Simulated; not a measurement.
# SrBe (built on the sites of a database entry of SrMg): phonons up a ladder of methods, part 3 of 3

Aim: how much do the phonons of SrBe (built on the sites of a database entry of SrMg) hang on the functional and the potentials, and what does each cost?

DFT PBEsol, scalar-relativistic, plane waves, PAW (the session's first sound run).

So far. Step 7 (Relaxation at the next level, cutoff 420 eV, level PBE …): The volume is 26.37 Å³/atom, +4.3 % against the base level. Step 8 (Phonons at this level, cutoff 420 eV, task phonons by …): The highest optical mode at the zone centre (no LO-TO term) is 279.0 cm⁻¹, -15.4 cm⁻¹ against the base run, at a volume +4.3 % from the base. Acoustic zeros apart, the lowest mode solved is real, 44.1 cm⁻¹.

The structure was built from a prototype and need not be the compound's stable phase.

## (9) Relaxation at the next level, cutoff 500 eV, level r2SCAN+rVV10, PAW

The meta-GGA r2SCAN uses the kinetic energy density and often gives cells nearer experiment than a GGA. The rVV10 kernel adds long-range dispersion to the meta-GGA, which matters where layers or molecules are weakly bound. The cell is relaxed at this level first, starting from the base cell; the level goes from PBEsol, PAW to r2SCAN+rVV10, PAW, with a cutoff of 500 eV. More than one thing changes, so a shift can't be laid on one alone.

This step: DFT r2SCAN+rVV10, scalar-relativistic, plane waves, PAW.

File input.yaml:

```yaml
crystal:
  lattice:
    - [3.6977126845, 0.0, 0.0]
    - [0.0, 3.6977126845, 0.0]
    - [0.0, 0.0, 3.6977126845]
  atoms:
    - { symbol: Sr, position: [0.5, 0.5, 0.5] }
    - { symbol: Be, position: [0.0, 0.0, 0.0] }
kpoints:
  mp_grid: { grid: [12, 12, 12] }
hamiltonian:
  xc: r2scan
  dispersion: rvv10
scf:
  occupations: { method: methfessel_paxton, width: 0.2 }
output:
  forces: true
  stress: true
  eigenvalues: true
relax:
  adjacent_minimum: "off"
  f_tol: 0.001
  max_steps: 60
  cell: { stress_tol: 0.01 }
```

The run is started by

```bash
$ dft run input.yaml --threads 8 --pin off --max-ram 14336MiB --backend cpu --events-out ev --progress --plain --runs-dir out
```

Numbers of over 12 decimals in the logs are rounded to 6 here.

The program printed:

```text
[...]
Crystal: 2 atoms, lattice volume = 50.559 Å³
Basis set: ecut = 500 eV, 1309 PW (Γ), exchange–correlation on 128×128×128 points (64 copies of the dense FFT grid, shifted against one another)
Bands: 10, of which v1, the nominal top of the filled ones, is band 6 counted from 1 (5 counted from 0)
Symmetry: 48 space group operations
[...]
k-points: 84 of 1728
[...]
-0.000000       0.000000       0.000447
  P = ⅓ Tr σ = 0.0004 GPa (0.004 kbar)
--- Band table (eV; the first three rows and the last of 84) ---
[...]
--- Relaxed structure (4 steps of the walk, 4 accepted, 1 SCFs on fresh bases) ---
[...]
cell:  # Å, volume = 52.8798 Å³
    - [3.753444, 0, 0]
    - [0, 3.753444, 0.0]
    - [0, 0.0, 3.753444]
  atoms:
    - { symbol: Sr, position: [0.5, 0.5, 0.5] }
    - { symbol: Be, position: [0, 0, 0] }
[key lines of the parts left out:]
SCF converged after 6 iterations
Free energy (F): -3645.819141 eV
Fermi energy:    6.153239 eV
```

The job ended after 5.5 s (8 threads of Arm Neoverse V2, shared host; peak memory 0.55 GiB).

Step by step:

| step | energy less that of the first step (eV) | largest force component (eV/Å) | pressure (GPa) | volume (Å³) |
| --- | --- | --- | --- | --- |
| 1 | 0.0000 | 0.0000 | 1.45 | 50.56 |
| 2 | -0.0097 | 0.0000 | -0.25 | 53.32 |
| 3 | -0.0100 | 0.0000 | -0.02 | 52.91 |
| 4 | -0.0100 | 0.0000 | 0.00 | 52.88 |
| 5* | -0.0102 | 0.0000 | 0.00 | 52.88 |

Relaxation steps marked * repeat the geometry before them on a plane-wave basis chosen anew for their cell, so energy and pressure can jump there.

The run keeps the 48 symmetry operations that it works with, so distortions that break them were not tested.

| conventional cell, symmetrised | before | after | change |
| --- | --- | --- | --- |
| a (Å) | 3.698 | 3.753 | +1.5 % |
| b (Å) | 3.698 | 3.753 | +1.5 % |
| c (Å) | 3.698 | 3.753 | +1.5 % |
| volume (Å³/atom) | 25.28 | 26.44 | +4.6 % |

Final coordinates:

```
Sr Be
1.0
     3.75344    0.00000    0.00000
     0.00000    3.75344    0.00000
     0.00000    0.00000    3.75344
Sr Be
1 1
Direct
  0.50000 0.50000 0.50000
  0.00000 0.00000 0.00000
```

The volume is 26.44 Å³/atom, +4.6 % against the base level.

The cell grew by 4.6 % in volume.

## (10) Phonons at this level, cutoff 500 eV, task phonons by finite displacements

Phonons at this level's own cell. They come from finite displacements.

input.yaml, the sections that differ from step 9:

```yaml
crystal:
  lattice:
    - [3.75344359, 0.0, 0.0]
    - [0.0, 3.75344359, 0.0]
    - [0.0, 0.0, 3.75344359]
  atoms:
    - { symbol: Sr, position: [0.5, 0.5, 0.5] }
    - { symbol: Be, position: [0.0, 0.0, 0.0] }
output:
  eigenvalues: true
phonons:
  method: fd
  qmesh: [2, 2, 2]
  temperatures: { t_max: 1000, t_step: 50 }
  qpath:
    path:
      - [[0.0, 0.0, 0.0], [0.0, 0.5, 0.0], [0.5, 0.5, 0.0], [0.0, 0.0, 0.0], [0.5, 0.5, 0.5], [0.0, 0.5, 0.0]]
      - [[0.5, 0.5, 0.5], [0.5, 0.5, 0.0]]
    npoints: 10
# kpoints, hamiltonian, scf: as in step 9
# relax: removed
```

The program printed:

```text
[...]
Crystal: 4 atoms, lattice volume = 105.760 Å³
Basis set: ecut = 500 eV, 2699 PW (Γ), exchange–correlation on 160×160×320 points (125 copies of the dense FFT grid, shifted against one another)
Bands: 17, of which v1, the nominal top of the filled ones, is band 12 counted from 1 (11 counted from 0)
Symmetry: 32 space group operations
k-points: 112 of 864
[...]
rVV10 density: all electrons in the spheres
[...]
symmetry images taken by strict's conditions (phonons.symmetry_images: auto; settled by no image being taken that strict refuses)
[...]
q = [0.0000, 0.0000, 0.0000] (star 1, supercell 1; hermiticity 0.00e0, symmetrization 4.58e-7): -0.00 0.00 0.00 289.46 289.46 289.46
[...]
joined force constants: q→R imaginary residual 1.14e-17
[...]
[key lines of the parts left out:]
SCF converged after 2 iterations
Free energy (F): -7291.638284 eV
Fermi energy:    6.153238 eV
```

Wall time 74 s (8 threads); peak memory 1.3 GiB.

Patterns of degenerate modes are one choice out of their space. Modes at Γ, with each element's share of the kinetic energy:

| mode | frequency (cm⁻¹) | symmetry | Sr % | Be % |
| --- | --- | --- | --- | --- |
| 1 | 0.0 | acoustic | 91 | 9 |
| 2 | 0.0 | acoustic | 91 | 9 |
| 3 | 0.0 | acoustic | 91 | 9 |
| 4 | 289.5 | T1u | 9 | 91 |
| 5 | 289.5 | T1u | 9 | 91 |
| 6 | 289.5 | T1u | 9 | 91 |

The highest optical mode at the zone centre (no LO-TO term) is 289.5 cm⁻¹, -5.0 cm⁻¹ against the base run, at a volume +4.6 % from the base. Acoustic zeros apart, the lowest mode solved is real, 48.0 cm⁻¹.

## (11) Relaxation at the next level, cutoff 420 eV, level revPBE, PAW

revPBE binds more weakly than PBE, so it marks the soft end of the GGA family. The cell is relaxed at this level first, starting from the base cell; the level goes from PBEsol, PAW to revPBE, PAW.

This step: DFT revPBE, scalar-relativistic, plane waves, PAW.

input.yaml, the sections that differ from step 10:

```yaml
crystal:
  lattice:
    - [3.6977126845, 0.0, 0.0]
    - [0.0, 3.6977126845, 0.0]
    - [0.0, 0.0, 3.6977126845]
  atoms:
    - { symbol: Sr, position: [0.5, 0.5, 0.5] }
    - { symbol: Be, position: [0.0, 0.0, 0.0] }
hamiltonian:
  xc: revpbe
output:
  forces: true
  stress: true
  eigenvalues: true
relax:
  adjacent_minimum: "off"
  f_tol: 0.001
  max_steps: 60
  cell: { stress_tol: 0.01 }
# kpoints, scf: as in step 10
# phonons: removed
```

The program printed:

```text
[...]
Crystal: 2 atoms, lattice volume = 50.559 Å³
Basis set: ecut = 420 eV, 1021 PW (Γ), exchange–correlation on 50×50×50 points (8 copies of the dense FFT grid, shifted against one another)
Bands: 10, of which v1, the nominal top of the filled ones, is band 6 counted from 1 (5 counted from 0)
Symmetry: 48 space group operations
[...]
k-points: 84 of 1728
[...]
0.000000       0.000000       0.003770
  P = ⅓ Tr σ = 0.0038 GPa (0.038 kbar)
--- Band table (eV; the first three rows and the last of 84) ---
[...]
--- Relaxed structure (4 steps of the walk, 4 accepted, 1 SCFs on fresh bases) ---
[...]
cell:  # Å, volume = 54.5444 Å³
    - [3.792422, 0, 0.0]
    - [0, 3.792422, 0.0]
    - [0.0, 0.0, 3.792422]
  atoms:
    - { symbol: Sr, position: [0.5, 0.5, 0.5] }
    - { symbol: Be, position: [0, 0, 0] }
[key lines of the parts left out:]
SCF converged after 5 iterations
Free energy (F): -3641.402682 eV
Fermi energy:    5.953669 eV
```

Elapsed: 2 s, on 8 threads; peak memory 0.38 GiB; 13 s of CPU time.

Step by step:

| step | energy less that of the first step (eV) | largest force component (eV/Å) | pressure (GPa) | volume (Å³) |
| --- | --- | --- | --- | --- |
| 1 | 0.0000 | 0.0000 | 2.35 | 50.56 |
| 2 | -0.0268 | 0.0000 | -0.26 | 55.08 |
| 3 | -0.0273 | 0.0000 | -0.03 | 54.60 |
| 4 | -0.0273 | 0.0000 | 0.00 | 54.54 |
| 5* | -0.0276 | 0.0000 | 0.00 | 54.54 |

Relaxation steps marked * repeat the geometry before them on a plane-wave basis chosen anew for their cell, so energy and pressure can jump there.

Forces are held to the 48 operations that the run works with; a distortion that breaks them can't arise in this run.

| conventional cell, symmetrised | before | after | change |
| --- | --- | --- | --- |
| a (Å) | 3.698 | 3.792 | +2.6 % |
| b (Å) | 3.698 | 3.792 | +2.6 % |
| c (Å) | 3.698 | 3.792 | +2.6 % |
| volume (Å³/atom) | 25.28 | 27.27 | +7.9 % |

Final coordinates:

```xyz
2
Lattice="3.7924 0.0000 0.0000 0.0000 3.7924 0.0000 0.0000 0.0000 3.7924" Properties=species:S:1:pos:R:3 pbc="T T T"
Sr    1.8962    1.8962    1.8962
Be    0.0000    0.0000    0.0000
```

The volume is 27.27 Å³/atom, +7.9 % against the base level.

## (12) Phonons at this level, cutoff 420 eV, task phonons by linear response (run 4)

Phonons at this level's own cell.

File input.yaml:

```yaml
crystal:
  lattice:
    - [3.7924216526, 0.0, 0.0]
    - [0.0, 3.7924216526, 0.0]
    - [0.0, 0.0, 3.7924216526]
  atoms:
    - { symbol: Sr, position: [0.5, 0.5, 0.5] }
    - { symbol: Be, position: [0.0, 0.0, 0.0] }
kpoints:
  mp_grid: { grid: [12, 12, 12] }
hamiltonian:
  xc: revpbe
scf:
  occupations: { method: methfessel_paxton, width: 0.2 }
output:
  eigenvalues: true
phonons:
  method: dfpt
  qmesh: [2, 2, 2]
  temperatures: { t_max: 1000, t_step: 50 }
  qpath:
    path:
      - [[0.0, 0.0, 0.0], [0.0, 0.5, 0.0], [0.5, 0.5, 0.0], [0.0, 0.0, 0.0], [0.5, 0.5, 0.5], [0.0, 0.5, 0.0]]
      - [[0.5, 0.5, 0.5], [0.5, 0.5, 0.0]]
    npoints: 10
```

The program printed:

```text
[...]
Crystal: 2 atoms, lattice volume = 54.544 Å³
Basis set: ecut = 420 eV, 1045 PW (Γ), exchange–correlation on 54×54×54 points (8 copies of the dense FFT grid, shifted against one another)
Bands: 10, of which v1, the nominal top of the filled ones, is band 6 counted from 1 (5 counted from 0)
Symmetry: 48 space group operations
k-points: 84 of 1728
[...]
Entropy (-TS):   0.002997 eV (1.499 meV/atom)
Fermi energy:    5.953669 eV
[...]
--- Band table (eV; the first three rows and the last of 84) ---
[...]
ASR residual: 2.121e-4 → 0.000e0 eV/Å²; symmetrization residual: 3.603e-7 eV/Å²
  ASR residual per site (eV/Å²): 2.12e-4 1.27e-4
  Γ frequencies (cm⁻¹): 0.00 0.00 0.00 268.91 268.91 268.91
--- Phonons (arbitrary-q DFPT): 4 irreducible q on the 2×2×2 mesh ---
[...]
interpolated dispersion: 62 rows × 6 modes
[...]
[key lines of the parts left out:]
SCF converged after 8 iterations
Free energy (F): -3641.402682 eV
```

Wall time 16 s (8 threads); peak memory 0.74 GiB.

Patterns of degenerate modes are one choice out of their space. Modes at Γ, with each element's share of the kinetic energy:

| mode | frequency (cm⁻¹) | symmetry | Sr % | Be % |
| --- | --- | --- | --- | --- |
| 1 | 0.0 | acoustic | 91 | 9 |
| 2 | 0.0 | acoustic | 91 | 9 |
| 3 | 0.0 | acoustic | 91 | 9 |
| 4 | 268.9 | T1u | 9 | 91 |
| 5 | 268.9 | T1u | 9 | 91 |
| 6 | 268.9 | T1u | 9 | 91 |

The highest optical mode at the zone centre (no LO-TO term) is 268.9 cm⁻¹, -25.5 cm⁻¹ against the base run, at a volume +7.9 % from the base. Acoustic zeros apart, the lowest mode solved is real, 50.0 cm⁻¹.

## (13) Side by side

Times are for 8 threads of Arm Neoverse V2, shared host. The series side by side:

| no. | level | highest optical mode at the zone centre (no LO-TO term) (cm⁻¹) | volume per atom (Å³) | time | memory (GiB) |
| --- | --- | --- | --- | --- | --- |
| 1 | PBEsol, PAW | 294.4 | 25.28 | 15 s | 0.72 |
| 2 | LDA, PAW | 305.4 | 24.19 | 14 s | 0.68 |
| 3 | PBE, PAW | 279.0 | 26.37 | 15 s | 0.73 |
| 4 | r2SCAN+rVV10, PAW | 289.5 | 26.44 | 74 s | 1.3 |
| 5 | revPBE, PAW | 268.9 | 27.27 | 16 s | 0.74 |

The runs together. Table of phonon density of states by wavenumber; read off at these points; values in 1/cm⁻¹/cell:

| wavenumber (cm⁻¹) | PBEsol, PAW | LDA, PAW | PBE, PAW | r2SCAN+rVV10, PAW | revPBE, PAW |
| --- | --- | --- | --- | --- | --- |
| 2 | 1.0e-5 | 2.3e-4 | 1.0e-5 | 1.0e-5 | 1.0e-5 |
| 18 | 4.9e-4 | 9.7e-4 | 4.4e-4 | 3.9e-4 | 4.8e-4 |
| 32 | 0.00222 | 0.00357 | 0.00213 | 0.00197 | 0.00229 |
| 48 | 0.00843 | 0.00967 | 0.00641 | 0.00521 | 0.00614 |
| 62 | 0.0250 | 0.0302 | 0.0221 | 0.0187 | 0.0223 |
| 72 | 0.0555 | 0.0454 | 0.0692 | 0.0505 | 0.0817 |
| 78 | 0.0435 | 0.0356 | 0.0663 | 0.0677 | 0.0793 |
| 88 | 0.0574 | 0.0546 | 0.0504 | 0.0598 | 0.0418 |
| 92 | 0.0459 | 0.0551 | 0.0365 | 0.0416 | 0.0346 |
| 108 | 0.0378 | 0.0352 | 0.0455 | 0.0394 | 0.0608 |
| 112 | 0.0683 | 0.0628 | 0.0642 | 0.0686 | 0.0469 |
| 122 | 0.0138 | 0.0160 | 0.00908 | 0.0148 | 0.00446 |
| 138 | 3.4e-4 | 3.4e-4 | 0.00122 | 2.0e-5 | 0.00232 |
| 152 | 0.00392 | 0.00313 | 0.0100 | 0.00275 | 0.0198 |
| 168 | 0.0428 | 0.0342 | 0.0316 | 0.0198 | 0.0252 |
| 172 | 0.0348 | 0.0408 | 0.0235 | 0.0399 | 0.0198 |
| 188 | 0.0164 | 0.0162 | 0.0160 | 0.0195 | 0.0175 |
| 202 | 0.0140 | 0.0142 | 0.0147 | 0.0161 | 0.0147 |
| 218 | 0.0135 | 0.0124 | 0.0141 | 0.0143 | 0.0175 |
| 232 | 0.0134 | 0.0130 | 0.0152 | 0.0155 | 0.0160 |
| 248 | 0.0162 | 0.0127 | 0.0182 | 0.0153 | 0.0201 |
| 262 | 0.0154 | 0.0144 | 0.0194 | 0.0200 | 0.0301 |
| 278 | 0.0200 | 0.0189 | 0.0489 | 0.0275 | 0.0170 |
| 292 | 0.0491 | 0.0248 | 0.00196 | 0.0416 | - |
| 308 | 0.00257 | 0.0367 | - | - | - |

The runs together, line Be. Partial phonon density of states, Be against wavenumber; read off at these points; values in 1/cm⁻¹/cell:

| wavenumber (cm⁻¹) | PBEsol, PAW | LDA, PAW | PBE, PAW | r2SCAN+rVV10, PAW | revPBE, PAW |
| --- | --- | --- | --- | --- | --- |
| -10.0 | 0 | 1.7e-5 | 0 | 0 | 0 |
| 0.0 | 1.0e-5 | 1.0e-4 | 1.0e-5 | 1.0e-5 | 1.0e-5 |
| 10.0 | 0 | 0 | 0 | 0 | 0 |
| 20.0 | 1.3e-4 | 6.7e-4 | 1.1e-4 | 1.1e-4 | 1.1e-4 |
| 30.0 | 1.4e-4 | 0.00115 | 1.0e-4 | 1.0e-4 | 1.2e-4 |
| 40.0 | 0.00119 | 0.00113 | 3.9e-4 | 3.7e-4 | 3.6e-4 |
| 50.0 | 0.00214 | 0.00330 | 0.00171 | 9.4e-4 | 9.8e-4 |
| 60.0 | 0.0042 | 0.00491 | 0.00310 | 0.00264 | 0.00349 |
| 70.0 | 0.0112 | 0.00729 | 0.00891 | 0.00609 | 0.00853 |
| 80.0 | 0.00594 | 0.00553 | 0.00659 | 0.00762 | 0.00711 |
| 90.0 | 0.00365 | 0.00335 | 0.00429 | 0.00422 | 0.00450 |
| 100.0 | 0.00406 | 0.00346 | 0.00439 | 0.00352 | 0.00446 |
| 110.0 | 0.00335 | 0.00340 | 0.00425 | 0.00314 | 0.00459 |
| 120.0 | 0.00116 | 0.00134 | 0.00101 | 0.00159 | 9.7e-4 |
| 130.0 | 3.5e-4 | 3.9e-4 | 8.4e-5 | 2.7e-4 | 1.8e-4 |
| 140.0 | 3.6e-4 | 2.8e-4 | 0.00107 | 3.2e-4 | 0.00179 |
| 150.0 | 0.00155 | 0.00136 | 0.00549 | 0.00158 | 0.00943 |
| 160.0 | 0.00802 | 0.00637 | 0.0235 | 0.00612 | 0.0281 |
| 168.2 | 0.0317 | 0.0274 | 0.0228 | 0.0178 | 0.0159 |
| 170.0 | 0.0274 | 0.0276 | 0.0201 | 0.0232 | 0.0126 |
| 180.0 | 0.0168 | 0.0177 | 0.0129 | 0.0227 | 0.0204 |
| 190.0 | 0.0109 | 0.00798 | 0.0210 | 0.0117 | 0.0115 |
| 200.0 | 0.0237 | 0.0185 | 0.00895 | 0.0218 | 0.00438 |
| 210.0 | 0.00793 | 0.0101 | 0.00382 | 0.00893 | 0.0351 |
| 220.0 | 0.00313 | 0.00164 | 0.0262 | 0.00482 | 0.00930 |
| 227.6 | 0.0369 | 0.00940 | 0.00836 | 0.0345 | 4.8e-4 |
| 230.0 | 0.0311 | 0.0209 | 0.00452 | 0.0268 | 0.00408 |
| 240.0 | 0.00395 | 0.0128 | 0.0131 | 0.00561 | 0.0305 |
| 250.0 | 0.00473 | 6.6e-4 | 0.0166 | 0.0134 | 0.00373 |
| 257.2 | 0.0451 | 0.00505 | 6.5e-4 | 0.0383 | 0.0477 |
| 260.0 | 0.0331 | 0.0186 | 0.00807 | 0.0186 | 0.0306 |
| 265.7 | 0.00222 | 0.0386 | 0.0472 | 8.3e-4 | 0.0299 |
| 270.0 | 3.5e-4 | 0.0159 | 0.0232 | 0.00607 | 0.0513 |
| 276.3 | 0.0311 | 4.9e-4 | 0.0375 | 0.0469 | 0.0265 |
| 278.5 | 0.0455 | 6.0e-4 | 0.0493 | 0.0337 | 0.0161 |
| 280.0 | 0.0422 | 0.00243 | 0.0488 | 0.0241 | 0.0111 |
| 290.0 | 0.0321 | 0.0363 | 0.00970 | 0.0488 | 2.5e-5 |
| 293.3 | 0.0491 | 0.0174 | 0.00301 | 0.0387 | 0 |
| 300.0 | 0.0272 | 0.0337 | 1.3e-5 | 0.0105 | - |
| 303.9 | 0.0116 | 0.0469 | 0 | 0.00298 | - |
| 310.0 | 0.00152 | 0.0262 | 0 | 3.9e-5 | - |
| 320.0 | 0 | 0.00180 | - | 0 | - |

## (14) What came out

```yaml
highest_optical_mode_at_the_zone_centre_no_lo_to_term_pbesol_paw: 294 cm⁻¹
highest_optical_mode_at_the_zone_centre_no_lo_to_term_lda_paw: 305 cm⁻¹
highest_optical_mode_at_the_zone_centre_no_lo_to_term_pbe_paw: 279 cm⁻¹
highest_optical_mode_at_the_zone_centre_no_lo_to_term_r2scan_rvv10_paw: 289 cm⁻¹
highest_optical_mode_at_the_zone_centre_no_lo_to_term_revpbe_paw: 269 cm⁻¹
```

In words: Across the rungs the highest optical mode at the zone centre (no LO-TO term) spans 269 cm⁻¹ (revPBE, PAW) to 305 cm⁻¹ (LDA, PAW), a spread of 12.4 % of the base value, while the cell spans 24.19 (LDA, PAW) to 27.27 Å³/atom (revPBE, PAW). Whether the structure is stable hangs on the level: modes beyond 10i cm⁻¹ appear under LDA, PAW alone. The phonon runs cost from 99 s (LDA, PAW) to 9.5 min (r2SCAN+rVV10, PAW) of CPU time. The rungs differ in method, mesh or in what they compute (field response, Raman tensors), so these times are not like for like. With no gap, or one that is small against the smearing, the frequencies hang on the k mesh and the smearing, most of all near Kohn anomalies. The starting cell was built on a prototype and not taken from a measurement, so the phase need not exist. These are harmonic frequencies at zero temperature: anharmonic shifts, linewidths and thermal expansion are left out.

[Logs are printed without paths, hosts, clocks, repeated set-up lines and the standing remarks that a program may print on its own settings, such as how far it seeks lower states.]

[Hosts, paths, dates, database ids (printed as entryN), source tags and the programs' standing remarks are cut or masked in the printed files.]
